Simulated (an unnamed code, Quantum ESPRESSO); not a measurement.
# Charging Ag(111), 5 layers, part 2 of 5

How does the Fermi level of Ag(111), 5 layers move as charge is added against a counter-electrode?

Quantum ESPRESSO 7.5; plane-wave DFT, PBE, GBRV ultrasoft pseudopotentials; geometry by the unnamed code with PAW datasets.

So far. Step 2 (Geometry from the unnamed code): The relaxation lowers the energy by 2 meV an atom. Held were the atoms numbered 1, 2 and 3; the forces quoted are those on the free ones.

### 3. SCF with pw.x: charge -0.0217 e

ESM with bc3 puts vacuum below and a metal electrode at the cell's upper end, z = c/2, which holds the counter charge and sets the zero of potential. tot_charge counts missing electrons, so a negative value adds electrons. The energies and forces that the log prints for charged cells are not used here.

Level of this step: plane-wave DFT, PBE, GBRV ultrasoft pseudopotentials (Quantum ESPRESSO 7.5).

Input file q0.in:

```
&control
  prefix = 'q0'
  outdir = './out'
  pseudo_dir = './pseudo'
  calculation = 'scf'
  tprnfor = .true.
/
&system
  ibrav = 0
  nat = 5
  ntyp = 1
  ecutwfc = 40
  ecutrho = 200
  occupations = 'smearing'
  smearing = 'mv'
  degauss = 0.02
  assume_isolated = 'esm'
  esm_bc = 'bc3'
  tot_charge = -0.0217
/
&electrons
  conv_thr = 1e-08
  mixing_beta = 0.4
  electron_maxstep = 120
  mixing_mode = 'local-TF'
/
ATOMIC_SPECIES
  Ag  107.8682  ag_pbe_v1.4.uspp.F.UPF
CELL_PARAMETERS angstrom
  2.89206673507891 0.00000000002887 0.00000000000000
  1.44603336751446 2.50460326203269 0.00000000000000
  0.00000000000000 0.00000000000000 24.44545040390000
ATOMIC_POSITIONS crystal
  Ag  0.666666666667 0.666666666667 -0.134044839092
  Ag  0.000000000000 0.000000000000 -0.037447617092
  Ag  0.333333333333 0.333333333333 0.059149605008
  Ag  0.666666666667 0.666666666667 0.157402404860
  Ag  -0.000000000000 -0.000000000000 0.256767061446
K_POINTS automatic
  12 12 1 0 0 0
```

The run is started by

```sh
OMP_NUM_THREADS=1 mpirun -n 4 pw.x -nk 4 -in q0.in > q0.out
```

The log of the run:

```text
Program PWSCF v.7.5 starts
[citation notice left out]

     Parallel version (MPI & OpenMP), running on       4 processor cores
     Number of MPI processes:                 4
     Threads/MPI process:                     1

     MPI processes distributed on     1 nodes
[...]
Current dimensions of program PWSCF are:
     Max number of different atomic species (ntypx) = 10
     Max number of k-points (npk) =  40000
     Max angular momentum in pseudopotentials (lmaxx) =  4
     Message from routine setup:
     using ibrav=0 with symmetry is DISCOURAGED, use correct ibrav instead

     K-points division:     npool     =       4
     Subspace diagonalization in iterative solution of the eigenvalue problem:
     a serial algorithm will be used

     G-vector sticks info
     --------------------
     sticks:   dense  smooth     PW     G-vecs:    dense   smooth      PW
     Sum         421     313    109                57195    40469    7593

     Using Slab Decomposition

     bravais-lattice index     =            0
     lattice parameter (alat)  =       5.4652  a.u.
     unit-cell volume          =    1194.9284 (a.u.)^3
     number of atoms/cell      =            5
     number of atomic types    =            1
     number of electrons       =        95.02
     number of Kohn-Sham states=           57
     kinetic-energy cutoff     =      40.0000  Ry
     charge density cutoff     =     200.0000  Ry
     scf convergence threshold =      1.0E-08
     mixing beta               =       0.4000
     number of iterations used =            8  local-TF  mixing
     Exchange-correlation=  SLA  PW   PBX  PBC
                           (   1   4   3   4   0   0   0)

     Effective Screening Medium Method
     =================================
     Boundary Conditions: Vacuum-Slab-Metal
     total charge in unit cell        =  -0.0217
     grid points for fit at edges     =        4

     celldm(1)=   5.465214  celldm(2)=   0.000000  celldm(3)=   0.000000
     celldm(4)=   0.000000  celldm(5)=   0.000000  celldm(6)=   0.000000

     crystal axes: (cart. coord. in units of alat)
               a(1) = (   1.000000   0.000000   0.000000 )
               a(2) = (   0.500000   0.866025   0.000000 )
               a(3) = (   0.000000   0.000000   8.452589 )

     reciprocal axes: (cart. coord. in units 2 pi/alat)
               b(1) = (  1.000000 -0.577350  0.000000 )
               b(2) = ( -0.000000  1.154701  0.000000 )
               b(3) = (  0.000000  0.000000  0.118307 )

     PseudoPot. # 1 for Ag read from file:
     ./pseudo/ag_pbe_v1.4.uspp.F.UPF
     Pseudo is Ultrasoft + core correction, Zval = 19.0
     Generated by new atomic code, or converted to UPF format
     Using radial grid of  887 points,  6 beta functions with:
                l(1) =   0
                l(2) =   0
                l(3) =   1
                l(4) =   1
                l(5) =   2
                l(6) =   2
     Q(r) pseudized with  6 coefficients,  rinner =    1.300   1.300   1.300
                                                       1.300   1.300

     atomic species   valence    mass     pseudopotential
     Ag               19.00   107.86820     Ag( 1.00)

      6 Sym. Ops. (no inversion) found

   Cartesian axes

     site n.     atom                  positions (alat units)
         1        Ag     tau(   1) = (   1.0000000   0.5773503  -1.1330259  )
         2        Ag     tau(   2) = (   0.0000000   0.0000000  -0.3165293  )
         3        Ag     tau(   3) = (   0.5000000   0.2886751   0.4999673  )
         4        Ag     tau(   4) = (   1.0000000   0.5773503   1.3304578  )
         5        Ag     tau(   5) = (   0.0000000   0.0000000   2.1703463  )

     number of k points=    19  Marzari-Vanderbilt smearing, width (Ry)=  0.0200
                       cart. coord. in units 2pi/alat
        k(    1) = (   0.0000000   0.0000000   0.0000000), wk =   0.0138889
        k(    2) = (  -0.0000000   0.0962250   0.0000000), wk =   0.0833333
        k(    3) = (  -0.0000000   0.1924501   0.0000000), wk =   0.0833333
        k(    4) = (  -0.0000000   0.2886751   0.0000000), wk =   0.0833333
        k(    5) = (  -0.0000000   0.3849002   0.0000000), wk =   0.0833333
        k(    6) = (  -0.0000000   0.4811252   0.0000000), wk =   0.0833333
        k(    7) = (   0.0000000  -0.5773503   0.0000000), wk =   0.0416667
        k(    8) = (   0.0833333   0.1443376   0.0000000), wk =   0.0833333
        k(    9) = (   0.0833333   0.2405626   0.0000000), wk =   0.1666667
        k(   10) = (   0.0833333   0.3367877   0.0000000), wk =   0.1666667
[...]
k(   19) = (   0.3333333  -0.5773503   0.0000000), wk =   0.0277778

     Dense  grid:    57195 G-vectors     FFT dimensions: (  25,  25, 216)

     Smooth grid:    40469 G-vectors     FFT dimensions: (  24,  24, 192)

     Initial potential from superposition of free atoms

     starting charge      92.4998, renormalised to      95.0217

     negative rho (up, down):  2.491E-03 0.000E+00
     Starting wfcs are   65 randomized atomic wfcs

     Self-consistent Calculation

     iteration #  1     ecut=    40.00 Ry     beta= 0.40
     Davidson diagonalization with overlap
     c_bands:  2 eigenvalues not converged
     c_bands:  3 eigenvalues not converged
     c_bands:  2 eigenvalues not converged
     ethr =  1.00E-02,  avg # of iterations = 12.4

     negative rho (up, down):  6.073E-02 0.000E+00

     total energy              =   -1477.38787900 Ry
     estimated scf accuracy    <      19.61716026 Ry

     iteration #  2     ecut=    40.00 Ry     beta= 0.40
[...]
negative rho (up, down):  3.586E-02 0.000E+00

[...]
total energy              =   -1476.56400272 Ry
     estimated scf accuracy    <     152.90810524 Ry

     iteration #  3     ecut=    40.00 Ry     beta= 0.40
[...]
negative rho (up, down):  5.010E-02 0.000E+00

[...]
total energy              =   -1477.42855131 Ry
     estimated scf accuracy    <       5.37268155 Ry

     iteration #  4     ecut=    40.00 Ry     beta= 0.40
[...]
negative rho (up, down):  3.753E-02 0.000E+00

[...]
total energy              =   -1478.31347400 Ry
[...]
iteration # 14     ecut=    40.00 Ry     beta= 0.40
[...]
negative rho (up, down):  1.692E-02 0.000E+00

[...]
total energy              =   -1478.31765701 Ry
     estimated scf accuracy    <       0.01808015 Ry

[...]
iteration # 33     ecut=    40.00 Ry     beta= 0.40
[...]
c_bands:  1 eigenvalues not converged
[...]
negative rho (up, down):  1.927E-03 0.000E+00

[...]
total energy              =   -1478.06485813 Ry
     estimated scf accuracy    <       0.00002582 Ry

     iteration # 34     ecut=    40.00 Ry     beta= 0.40
[...]
c_bands:  1 eigenvalues not converged
[...]
negative rho (up, down):  1.858E-03 0.000E+00

[...]
total energy              =   -1478.06184929 Ry
     estimated scf accuracy    <       0.00003766 Ry

     iteration # 35     ecut=    40.00 Ry     beta= 0.40
[...]
c_bands:  1 eigenvalues not converged
[...]
negative rho (up, down):  1.833E-03 0.000E+00

[...]
total energy              =   -1478.06042688 Ry
     estimated scf accuracy    <       0.00000082 Ry

     iteration # 36     ecut=    40.00 Ry     beta= 0.40
[...]
c_bands:  1 eigenvalues not converged
[...]
negative rho (up, down):  1.821E-03 0.000E+00

[...]
total energy              =   -1478.06119379 Ry
     estimated scf accuracy    <       0.00000065 Ry

     iteration # 37     ecut=    40.00 Ry     beta= 0.40
[...]
c_bands:  1 eigenvalues not converged
[...]
negative rho (up, down):  1.825E-03 0.000E+00

[...]
total energy              =   -1478.06137930 Ry
     estimated scf accuracy    <       0.00000016 Ry

     iteration # 38     ecut=    40.00 Ry     beta= 0.40
[...]
c_bands:  1 eigenvalues not converged
[...]
negative rho (up, down):  1.838E-03 0.000E+00

[...]
total energy              =   -1478.06132767 Ry
     estimated scf accuracy    <       0.00000009 Ry

     iteration # 39     ecut=    40.00 Ry     beta= 0.40
[...]
negative rho (up, down):  1.852E-03 0.000E+00

[...]
total energy              =   -1478.06131622 Ry
     estimated scf accuracy    <       0.00000004 Ry

     iteration # 40     ecut=    40.00 Ry     beta= 0.40
[...]
negative rho (up, down):  1.843E-03 0.000E+00

[...]
End of self-consistent calculation

          k = 0.0000 0.0000 0.0000 (  5193 PWs)   bands (ev):

   -94.2030 -94.1772 -94.0885 -93.9941 -93.9627 -57.7005 -57.6566 -57.6167
   -57.6167 -57.5933 -57.5933 -57.5557 -57.4900 -57.4900 -57.4464 -57.4144
   -57.4144 -57.4123 -57.3839 -57.3839  -9.6438  -9.0029  -8.4777  -8.3274
    -8.2716  -7.0014  -6.9677  -6.9415  -6.9415  -6.8394  -6.8394  -6.8163
    -6.8163  -6.6473  -6.6473  -6.5967  -6.5967  -6.4358  -5.9219  -5.9219
    -5.8760  -5.8760  -5.6261  -5.6261  -5.3914  -5.3914  -5.2055  -5.2055
    -5.0096  -3.0149  -2.1358   0.4988   1.6268   2.0774   3.5718   3.7756
     6.2973

          k =-0.0000 0.0962 0.0000 (  5195 PWs)   bands (ev):

   -94.2023 -94.1764 -94.0877 -93.9933 -93.9619 -57.6985 -57.6556 -57.6254
   -57.6188 -57.6020 -57.5954 -57.5550 -57.4980 -57.4920 -57.4458 -57.4225
   -57.4165 -57.4116 -57.3921 -57.3860  -9.4550  -8.8218  -8.3502  -8.1808
    -8.1231  -7.0915  -7.0158  -6.9771  -6.8857  -6.8510  -6.8174  -6.7528
    -6.7344  -6.7277  -6.6377  -6.5609  -6.5293  -6.5027  -6.0009  -5.9985
    -5.9388  -5.8582  -5.7785  -5.6258  -5.5353  -5.3979  -5.3904  -5.1987
    -4.4996  -2.7194  -1.7263   0.6620   1.7919   2.1997   3.7262   3.9270
     6.4582

          k =-0.0000 0.1925 0.0000 (  5151 PWs)   bands (ev):

   -94.2002 -94.1743 -94.0857 -93.9913 -93.9599 -57.6929 -57.6544 -57.6465
   -57.6250 -57.6245 -57.6011 -57.5540 -57.5191 -57.4975 -57.4453 -57.4429
   -57.4221 -57.4141 -57.4093 -57.3916  -8.9420  -8.3679  -8.0622  -7.8713
    -7.7431  -7.3169  -7.1637  -7.1254  -7.0114  -6.8614  -6.7702  -6.6523
    -6.6365  -6.5608  -6.5411  -6.4677  -6.3995  -6.3653  -6.2377  -6.1302
    -6.0480  -5.9791  -5.8501  -5.7251  -5.6312  -5.3901  -5.1824  -5.0972
    -3.8085  -2.0121  -0.7342   1.1508   2.2837   2.5837   4.1994   4.3841
     6.9281

          k =-0.0000 0.2887 0.0000 (  5136 PWs)   bands (ev):

   -94.1973 -94.1714 -94.0830 -93.9885 -93.9571 -57.6872 -57.6799 -57.6561
   -57.6470 -57.6324 -57.6089 -57.5545 -57.5471 -57.5050 -57.4742 -57.4440
   -57.4415 -57.4297 -57.4067 -57.3992  -8.3773  -8.0618  -7.9654  -7.7470
    -7.6781  -7.4747  -7.3699  -7.1434  -7.0403  -6.8129  -6.7343  -6.6039
    -6.5575  -6.3615  -6.3231  -6.2345  -6.1921  -6.1094  -6.0727  -5.9994
    -5.8603  -5.8052  -5.7210  -5.6118  -5.6049  -5.3886  -5.1632  -4.5428
    -2.9886  -1.0891   0.5454   1.9637   3.0769   3.2915   4.9966   5.1517
     7.3965

          k =-0.0000 0.3849 0.0000 (  5104 PWs)   bands (ev):

   -94.1944 -94.1685 -94.0802 -93.9856 -93.9542 -57.7122 -57.6883 -57.6782
   -57.6432 -57.6402 -57.6166 -57.5742 -57.5555 -57.5123 -57.5035 -57.4737
   -57.4392 -57.4372 -57.4067 -57.4039  -8.2629  -8.1663  -8.0467  -8.0111
    -7.8169  -7.6745  -7.6249  -7.1287  -6.9857  -6.8538  -6.6891  -6.5458
    -6.3762  -6.3702  -6.0422  -5.9557  -5.7082  -5.6939  -5.6096  -5.5572
    -5.4342  -5.4296  -5.3777  -5.3012  -5.1580  -5.1327  -4.7355  -3.5846
    -1.9444  -0.0019   1.9392   3.0785   4.0347   4.3046   4.5823   5.2322
     6.0775

          k =-0.0000 0.4811 0.0000 (  5072 PWs)   bands (ev):

   -94.1923 -94.1664 -94.0782 -93.9836 -93.9522 -57.7345 -57.7096 -57.6768
   -57.6458 -57.6404 -57.6223 -57.5914 -57.5570 -57.5246 -57.5178 -57.4952
   -57.4427 -57.4376 -57.4123 -57.4020  -8.3873  -8.3104  -8.2070  -8.1744
    -7.9494  -7.8453  -7.7916  -7.2335  -7.0538  -6.9743  -6.7718  -6.4252
    -6.3015  -6.1532  -5.9284  -5.7110  -5.5404  -5.4865  -5.3017  -5.2419
    -5.2325  -5.1878  -5.0738  -5.0310  -5.0026  -3.5728  -3.0717  -2.1532
    -0.7650   0.7645   2.0933   2.5976   3.2016   4.0060   4.6472   5.2747
     5.5483

[...]
the Fermi energy is    -2.2363 ev

!    total energy              =   -1478.06132450 Ry
     estimated scf accuracy    <          9.1E-09 Ry
     smearing contrib. (-TS)   =      -0.00005608 Ry
     internal energy E=F+TS    =   -1478.06126842 Ry

     The total energy is F=E-TS. E is the sum of the following terms:
     one-electron contribution = -146279.63468359 Ry
     hartree contribution      =   73120.63181279 Ry
     xc contribution           =    -144.86266777 Ry
     ewald contribution        =   71825.80427015 Ry

     convergence has been achieved in  40 iterations

     negative rho (up, down):  1.843E-03 0.000E+00

     Forces acting on atoms (cartesian axes, Ry/au):

     atom    1 type  1   force =     0.00000000    0.00000000   -0.00690616
     atom    2 type  1   force =     0.00000000    0.00000000    0.00194299
     atom    3 type  1   force =     0.00000000    0.00000000    0.00435163
     atom    4 type  1   force =     0.00000000    0.00000000   -0.00023186
     atom    5 type  1   force =     0.00000000    0.00000000    0.00067290

     Total force =     0.008421     Total SCF correction =     0.001199
     SCF correction compared to forces is large: reduce conv_thr to get better values

[...]
=------------------------------------------------------------------------------=
   JOB DONE.
=------------------------------------------------------------------------------=
[...]
```

Numbers from this step:

```
Fermi energy                                                   : -2.236 eV
vacuum line at the lower end of the cell, over the Fermi level : 4.477 eV
slope of the potential above                                   : -0.5398 eV/Å
vacuum line at the upper end of the cell, over the Fermi level : 2.237 eV
```

The potential energy, planar mean oscillates, so the rows of the table below give means over windows of 2.43 Å about each position, cut where the curve ends. Its maxima inside the range that stand out by 2 % of the span (Å: eV): -2.1: 0.705, 0.2: 0.802, 2.6: 1.02, 5.1: 1.10, 8.5: 4.03. Its minima: -3.3: -22.6, -0.9: -22.8, 1.5: -22.6, 3.9: -22.8, 6.2: -22.4.

Electrostatic potential energy of an electron; zero at the Fermi level. Table of potential energy, planar mean by z; means over each step:

| z (Å) | potential energy, planar mean (eV) |
| --- | --- |
| -11.01 | 4.48 |
| -8.58 | 4.48 |
| -6.15 | 4.37 |
| -3.72 | -7.71 |
| -1.29 | -8.69 |
| 1.14 | -8.54 |
| 3.57 | -8.55 |
| 6.00 | -8.36 |
| 8.43 | 3.51 |
| 10.86 | 2.97 |

The run needed 40 iterations to bring the estimated error under 1e-08 Ry.

Inside the slab this potential holds the local part of the pseudopotentials, which can be repulsive at the nuclei; only its value in the vacuum has a meaning of its own.

Gauss's law asks for a slope of 180.95 q/A = -0.542 eV/Å in the gap; the run gives -0.540.

### 4. Self-consistent run: charge -0.0109 e

The charge is stepped; where the run before has converged, its density is the start.

q1.in is the input of step 3 with these lines changed:

```diff
@@ -1,3 +1,3 @@
 &control
-  prefix = 'q0'
+  prefix = 'q1'
   outdir = './out'
@@ -18,3 +18,3 @@
   esm_bc = 'bc3'
-  tot_charge = -0.0217
+  tot_charge = -0.0109
 /
@@ -25,2 +25,3 @@
   mixing_mode = 'local-TF'
+  startingpot = 'file'
 /
```

The run is started by

```sh
cp -r out/q0.save out/q1.save
OMP_NUM_THREADS=1 mpirun -n 4 pw.x -nk 4 -in q1.in > q1.out
```

The log of the run:

```text
[banner, memory and clock lines left out]
Program PWSCF v.7.5 starts
[...]
Message from routine setup:
[...]
number of electrons       =        95.01
     number of Kohn-Sham states=           57
     kinetic-energy cutoff     =      40.0000  Ry
     charge density cutoff     =     200.0000  Ry
[...]
number of k points=    19  Marzari-Vanderbilt smearing, width (Ry)=  0.0200
[...]
Dense  grid:    57195 G-vectors     FFT dimensions: (  25,  25, 216)
[...]
The initial density is read from file :
[...]
negative rho (up, down):  1.843E-03 0.000E+00
     Starting wfcs are   65 randomized atomic wfcs
[...]
negative rho (up, down):  1.903E-03 0.000E+00
[...]
estimated scf accuracy    <       0.45437757 Ry
[...]
negative rho (up, down):  2.472E-03 0.000E+00
[...]
estimated scf accuracy    <       0.24511901 Ry
[...]
negative rho (up, down):  1.539E-03 0.000E+00
[...]
estimated scf accuracy    <       0.02798428 Ry
[...]
negative rho (up, down):  8.432E-04 0.000E+00
[...]
estimated scf accuracy    <       0.00525750 Ry
[...]
negative rho (up, down):  7.823E-04 0.000E+00
[...]
estimated scf accuracy    <       0.00530765 Ry
[...]
negative rho (up, down):  7.928E-04 0.000E+00
[...]
estimated scf accuracy    <       0.00111129 Ry
[...]
negative rho (up, down):  8.428E-04 0.000E+00
[...]
estimated scf accuracy    <       0.00072910 Ry
[...]
negative rho (up, down):  1.050E-03 0.000E+00
[...]
estimated scf accuracy    <       0.00007858 Ry
[...]
negative rho (up, down):  1.039E-03 0.000E+00
[...]
estimated scf accuracy    <       0.00003574 Ry
[...]
negative rho (up, down):  1.540E-03 0.000E+00
[...]
estimated scf accuracy    <       0.00004288 Ry
[...]
negative rho (up, down):  1.611E-03 0.000E+00
[...]
estimated scf accuracy    <       0.00004162 Ry
[...]
negative rho (up, down):  1.835E-03 0.000E+00
[...]
estimated scf accuracy    <       0.00005287 Ry
[...]
negative rho (up, down):  1.874E-03 0.000E+00
[...]
estimated scf accuracy    <       0.00000904 Ry
[...]
negative rho (up, down):  1.875E-03 0.000E+00
[...]
estimated scf accuracy    <       0.00000054 Ry
[...]
negative rho (up, down):  1.884E-03 0.000E+00
[...]
estimated scf accuracy    <       0.00000034 Ry
[...]
negative rho (up, down):  1.898E-03 0.000E+00
[...]
estimated scf accuracy    <       0.00000006 Ry
[...]
negative rho (up, down):  1.910E-03 0.000E+00
[...]
estimated scf accuracy    <       0.00000002 Ry
[...]
negative rho (up, down):  1.913E-03 0.000E+00
[...]
estimated scf accuracy    <       0.00000003 Ry
[...]
negative rho (up, down):  1.914E-03 0.000E+00
[...]
the Fermi energy is    -3.3611 ev
!    total energy              =   -1478.05857904 Ry
     estimated scf accuracy    <          7.4E-09 Ry
     smearing contrib. (-TS)   =      -0.00002093 Ry
     internal energy E=F+TS    =   -1478.05855811 Ry
[...]
one-electron contribution = -146271.78717306 Ry
     hartree contribution      =   73112.78351121 Ry
     xc contribution           =    -144.85916641 Ry
     ewald contribution        =   71825.80427015 Ry
     convergence has been achieved in  19 iterations
     negative rho (up, down):  1.914E-03 0.000E+00
[...]
Total force =     0.008386     Total SCF correction =     0.001115
[...]
```

This step gave:

| Quantity | Value |
| --- | --- |
| Fermi energy | -3.361 eV |
| vacuum line at the lower end of the cell, over the Fermi level | 4.480 eV |
| slope of the potential above | -0.2711 eV/Å |
| vacuum line at the upper end of the cell, over the Fermi level | 3.362 eV |

The electrode's potential over the Fermi level goes from 2.237 to 3.362 eV, the far face's from 4.477 to 4.480 eV.

[end of part 2 of 5]

[Logs are printed without paths, hosts, clocks, repeated set-up lines and the standing remarks that a program may print on its own settings, such as how far it seeks lower states.]

[Hosts, paths, dates, database ids (printed as entryN), source tags and the programs' standing remarks are cut or masked in the printed files.]

[Maps of the electrostatic potential energy from the unnamed code leave out the sawtooth potential of an applied field or a dipole correction, so their vacuum need not be flat; planar profiles and work functions include it.]
